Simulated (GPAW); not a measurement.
Entries from a set of simulations; values are calculated unless marked as measured.

**VGe2N4 monolayer: work function by functional and basis**

The cell holds 7 atoms: 4 N, 2 Ge and 1 V. Its edges and angles: a = 2.973 Å, b = 2.973 Å, c = 25.437 Å, α = 90.0°, β = 90.0°, γ = 120.0°. Vacuum lies along c.

```
method                    : GPAW, PAW setups; slab in vacuum (and 2 further levels or steps)
program                   : GPAW 26.7.0
settings of one run       : mode pw, cutoff 500 eV, PBE, k mesh (12, 12), fermi-dirac smearing, smearing width 0.05 eV, nbands 200, dipole on, probe 6.8 Å, vac 9 Å, collinear spin, starting moments 0 0 0 1 0 0 0 μB
cost                      : 10 runs, 65 min in all on 1 thread of Intel Xeon Platinum 8559C (Emerald Rapids), shared host (the runs of this entry)
notes                     : One magnetic start was tried; another order may lie lower. The layer’s cell and atoms come from the relaxation; spin-orbit coupling and temperature are left out.
work function, both faces : 5.93 eV
dipole along the normal   : 0.0016 e Å, near the numerical noise
```

With plane waves and PBE the work function is 5.93 eV on the upper face and 5.93 eV on the lower. Over the sound runs of the table the upper face's work function spans 5.761 (RPBE) to 6.459 eV (vdW-DF2).

[Logs are printed without paths, hosts, clocks, repeated set-up lines and the standing remarks that a program may print on its own settings, such as how far it seeks lower states.]

[Hosts, paths, dates, database ids (printed as entryN), source tags and the programs' standing remarks are cut or masked in the printed files.]
